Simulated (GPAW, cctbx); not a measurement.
# How far are the atoms of BiAsS2O from free atoms?

Question: by how much does bonding change the X-ray structure factors of BiAsS2O, how firmly does DFT give the change, and what does a routine refinement make of it?

The start was made by putting kin elements into a known structure type; the compound need not exist, or be stable, in this form. All numbers below are calculated.

## 1. Find the equilibrium geometry

The density hangs on the geometry, so cell and atoms are relaxed first, with the symmetry held. The cutoff is set higher than for the density because stress converges slowly with plane waves.

Settings: GPAW 26.7.0, PBE, 900 eV, 4×4×1 k-points (along the axes of the calculation cell), Fermi–Dirac width 0.05 eV, BFGS to 0.03 eV/Å.

```text
cell
1.0
     3.932000000    0.000000000    0.000000000
     0.000000000    3.932000000    0.000000000
     0.000000000    0.000000000   13.765000000
Bi As S O
2 2 4 2
Direct
0.000000000 0.500000000 0.412500000
0.500000000 0.000000000 0.587500000
0.500000000 0.000000000 0.134300000
0.000000000 0.500000000 0.865700000
0.500000000 0.000000000 0.313100000
0.000000000 0.500000000 0.686900000
0.000000000 0.500000000 0.110200000
0.500000000 0.000000000 0.889800000
0.500000000 0.500000000 0.500000000
0.000000000 0.000000000 0.500000000
```

```console
$ OMP_NUM_THREADS=1 mpirun -n 4 gpaw python run.py > gpaw.log
```

```text
BFGS:    0      -49.636581        1.743400
BFGS:    1      -49.832951        1.527412
BFGS:    2      -50.102352        1.677622
BFGS:    3      -50.234164        0.571836
...
BFGS:   21      -50.461700        0.105000
BFGS:   22      -50.462744        0.075638
BFGS:   23      -50.463452        0.026303
cell  3.8186 3.8186 13.3684  90.00 90.00 90.00
volume 194.938 A^3, largest force 0.022 eV/A, largest stress 0.22 GPa
```

After 23 steps the volume has changed by -8.4 % and the energy by -0.827 eV; the largest stress left is 0.22 GPa. It took 15 min on 4 cores of Arm Neoverse N1 (shared host), peak memory 1.6 GiB.

Relaxed structure: P4/nmm (no. 129, origin choice 1), a = 3.8186 Å, b = 3.8186 Å, c = 13.3684 Å, α = 90.00°, β = 90.00°, γ = 90.00°.

```
atom  mult.    x    y       z
 Bi1      2    0  1/2  0.4007
 As1      2  1/2    0  0.1261
  S1      2  1/2    0  0.2947
  S2      2    0  1/2  0.1090
  O1      2  1/2  1/2     1/2
```

## 2. The all-electron density

X-rays see the whole electron density, so the PAW density is rebuilt with its core regions. Subtracting spherical free atoms from the same code cancels the cores and leaves the deformation density Δρ, the part due to bonding.

Settings: PBE, 550 eV, 5×5×2 k-points (along the axes of the calculation cell), Fermi–Dirac width 0.05 eV; primitive cell of 10 atoms.

```console
$ OMP_NUM_THREADS=1 mpirun -n 4 gpaw python run.py > gpaw.log
```

```text
|iter:   1|       0s |  -54.932869 | -0.29 |       |
|iter:   2|       3s |  -53.423209 | -1.81 | -0.96 |
|iter:   3|       6s |  -50.442014 | -1.28 | -1.02 |
...
|iter:  10|      27s |  -50.103222c| -6.35 | -3.68 |
|iter:  11|      30s |  -50.103223c| -7.18 | -4.35c|
|iter:  12|      31s |  -50.103223c| -7.58c| -4.83c|
```

```text
grid (42, 42, 150)  electrons 312.000  moved by bonding 2.341 e
deformation density beyond 0.5 A of the nuclei: max 0.207, min -0.122 e/A^3
atom        x       y       z   Voronoi charge  moment
Bi1    0.0000  0.5000  0.4007      0.485       0.00
Bi2    0.5000  0.0000  0.5993      0.485       0.00
As3    0.5000  0.0000  0.1261      0.283       0.00
As4    0.0000  0.5000  0.8739      0.283       0.00
S 5    0.5000  0.0000  0.2947     -0.244       0.00
S 6    0.0000  0.5000  0.7053     -0.244       0.00
S 7    0.0000  0.5000  0.1090     -0.230       0.00
S 8    0.5000  0.0000  0.8910     -0.230       0.00
O 9    0.5000  0.5000  0.5000     -0.295       0.00
O 10   0.0000  0.0000  0.5000     -0.295       0.00
mean inner potential of superposed free atoms 16.311 V
total magnetic moment 0.000 muB
```

Deformation density in a plane through the shortest contact of the As atom at the origin, in 0.01 e/Å³ (clipped at ±99); x from -1.6 to 3.9 Å, y from 2.4 down to -2.4 Å:

```text
  3   7  10   .   .   4   7   3   1  -1  -2  -3   0   1   .   .
  1   3   3   0  -1   3   3   2   0  -1  -2  -2  -2   2   2  -1
  0   1   2   3   5   4   2   0   0   0   0   0   0  -2  -6  -8
  0  -1   0   2   3   1  -1  -1   0   1   2   4   4   1  -3  -5
  0  -2  -2  -1  -1  -5  -6  -1   2   1   3   7   6   2  -1  -2
  1  -1  -1   2   .  -2  -7   4   9   1  -4   .   1   0  -1  -2
  2  -1   0   4   .   .  -5   9  14   1   .   .  -8  -4  -2  -2
  1  -1  -1   2   .  -2  -7   4   9   1  -4   .   1   0  -1  -2
  0  -2  -2  -1  -1  -5  -6  -1   2   1   3   7   6   2  -1  -2
  0  -1   0   2   3   1  -1  -1   0   1   2   4   4   1  -3  -5
  0   1   2   3   5   4   2   0   0   0   0   0   0  -2  -6  -8
  1   3   3   0  -1   3   3   2   0  -1  -2  -2  -2   2   2  -1
  3   7  10   .   .   4   7   3   1  -1  -2  -3   0   1   .   .
```

Atoms in or within 0.15 Å of the plane: As (0.0, 0.0), S (2.2, 0.0) Å. Dots mark points within about 0.45 Å of a nucleus; large values next to them are atomic features.

O gains most (-0.29 e) and Bi loses most (+0.48 e), in averages over each element's sites, as electronegativity suggests. Such charges fall far short of formal ones, since overlapping free atoms already put density on their neighbours. Along the shortest contact from the As atom at the map's origin, As–S at 2.25 Å, Δρ is +0.14 e/Å³ at the midpoint and highest, +0.15, 1.23 Å from As (points within 0.5 Å of a nucleus left out): a bond charge, the mark of covalency. At the midpoints of other shortest contacts it is -0.01 (Bi–O, 2.33 Å), -0.01 (O–O, 2.70 Å), +0.01 (Bi–S, 3.05 Å) and -0.01 (S–O, 3.34 Å) e/Å³. Point values carry grid noise of about 0.01 e/Å³. The run needed 12 iterations, 46 s.

## 3. Structure factors

The Fourier components of Δρ, added to those of the free atoms, give the static X-ray structure factors; the Mott–Bethe relation turns them into the Fourier components V of the potential that fast electrons feel.

```text
static structure factors of the conventional cell: F in electrons, V (Mott-Bethe) in volts
   h  k  l      d  |F| table  |F| free   |F| DFT   change   |V| free  |V| DFT  change %
   0  0  1 13.3684    87.917    87.877    87.887    0.009     2.499    2.459     -1.6
   0  0  2  6.6842    45.868    45.804    45.839    0.035     1.287    1.250     -2.9
   0  0  3  4.4561     3.692     3.654     3.852    0.198     0.826    0.734    -11.2
   1  0  1  3.6717    38.533    38.456    38.374   -0.082     0.330    0.356      7.9
   0  0  4  3.3421   174.793   174.857   173.888   -0.968     6.126    6.381      4.2
   1  0  2  3.3157   159.450   159.374   158.694   -0.680     4.042    4.218      4.4
   1  0  3  2.8996   137.474   137.428   137.768    0.340     4.950    4.882     -1.4
   1  1  0  2.7002   230.809   230.940   230.605   -0.335     8.410    8.468      0.7
   0  0  5  2.6737    49.734    49.648    48.719   -0.929     1.170    1.014    -13.3
   1  1  1  2.6467    55.020    55.001    54.215   -0.786     0.242    0.372     53.5
   1  0  4  2.5149    94.519    94.504    94.674    0.169     2.957    2.932     -0.9
   1  1  2  2.5036    18.181    18.211    17.504   -0.707     0.469    0.365    -22.2
   1  1  3  2.3093    20.590    20.514    21.211    0.698     0.760    0.673    -11.5
   0  0  6  2.2281   109.353   109.400   108.761   -0.638     2.691    2.765      2.8
```

The largest X-ray change is -0.97 e on 004, 0.6 % of |F|. For electrons V goes as (Z − F)/g², so a change of F counts against Z − F, which is small at low angle and wherever the atoms' terms cancel: |V| of 111 moves by +53.5 % (0.24 to 0.37 V) against -1.4 % in |F|. The last three rows still change by up to 0.71 e; the table stops while the angles are still low. The tabulated Hartree–Fock atoms differ from the free DFT atoms by up to 0.13 e, so the choice of reference atom matters too.

## 4. The functional ladder

The same geometry is run with other functionals, to see whether the bonding signal is larger than the spread between approximations. Free atoms are LDA for LDA and PBE otherwise. Any other changed setting is in the row's label.

```
 run  ΔF 004 (e)  ΔF 005 (e)  ΔF 111 (e)  q(O) (e)  moved (e)  time
 PBE      -0.968      -0.929      -0.786    -0.295      2.341  46 s
 LDA      -0.968      -0.840      -0.740    -0.289      2.192  45 s
RPBE      -0.964      -0.963      -0.804    -0.297      2.473  46 s
```

At the base's settings ΔF(004) spans -0.968 to -0.964 e, a spread of 0 % of the PBE value; over the three listed reflections the spread is at most 13 %, so sign and size hold across the functionals. Times are from shared hosts.

## 5. Refining ordinary atoms against data with bonding

Routine crystallography fits spherical atoms. To see the bias, intensities are simulated from tabulated atoms plus the DFT change ΔF, so that bonding alone can misfit (12642 reflections of the full sphere, merged to the counts below, to 0.4 Å, 1 % proportional noise plus counting noise, assumed isotropic U as listed, Δρ smeared by the mean U) and refined with cctbx over different ranges.

```csv
range,data,R1,GooF,U Bi1 (true 0.0059),U As1 (true 0.0085),U S1 (true 0.0108),U S2 (true 0.0108),largest shift (Å),"Δρ max, min (e/Å³)"
all data,1026,0.0041,1.03,0.0059,0.0085,0.0108,0.0108,0.0001,"0.67, -0.46"
"low resolution, d > 0.84",142,0.0032,1.34,0.0059,0.0084,0.0109,0.0109,0.0007,"0.20, -0.22"
"high order, d < 0.75",839,0.0045,0.97,0.0059,0.0085,0.0108,0.0108,0.0001,"0.57, -0.52"
"occupancies free, d > 0.7",226,0.0030,1.13,0.0059,0.0084,0.0112,0.0107,0.0004,"0.35, -0.32"
```

With all data GooF is 1.03, diluted by the many high-angle data; the misfit shows at low resolution; the top residual peak lies 1.20 Å from As and 1.95 Å from S. No U is off by more than 3 s.u. at low resolution. With Bi1 held at 1 and the scale free, the other occupancies refine to As1 1.000(0.001), S1 1.004(0.003), S2 0.998(0.004) and O1 1.044(0.007), on sites that are all full: they absorb part of the misfit, and only ratios to the fixed site mean anything.

## 6. Answer

Bonding moves 2.34 e in the primitive cell of BiAsS2O and changes the structure factors of the conventional cell in the table above by at most 0.97 e (004, 0.6 %), and among reflections above 2 % of the strongest by up to 3.9 % (112). The shortest bond, As–S, has Δρ = +0.14 e/Å³ at its midpoint, a covalent bond charge. At the base's settings ΔF(004) spans -0.968 to -0.964 e, a spread of 0 % of the PBE value; over the three listed reflections the spread is at most 13 %, so sign and size hold across the functionals. With all data GooF is 1.03, diluted by the many high-angle data. Limits: static density, frozen cores, no spin–orbit coupling.

[Outputs are excerpts: Python notices, other lines and further rows are left out; steps that failed or that the build refused (PBEsol, TPSS) are not shown.]

[Logs are printed without paths, hosts, clocks, repeated set-up lines and the standing remarks that a program may print on its own settings, such as how far it seeks lower states.]
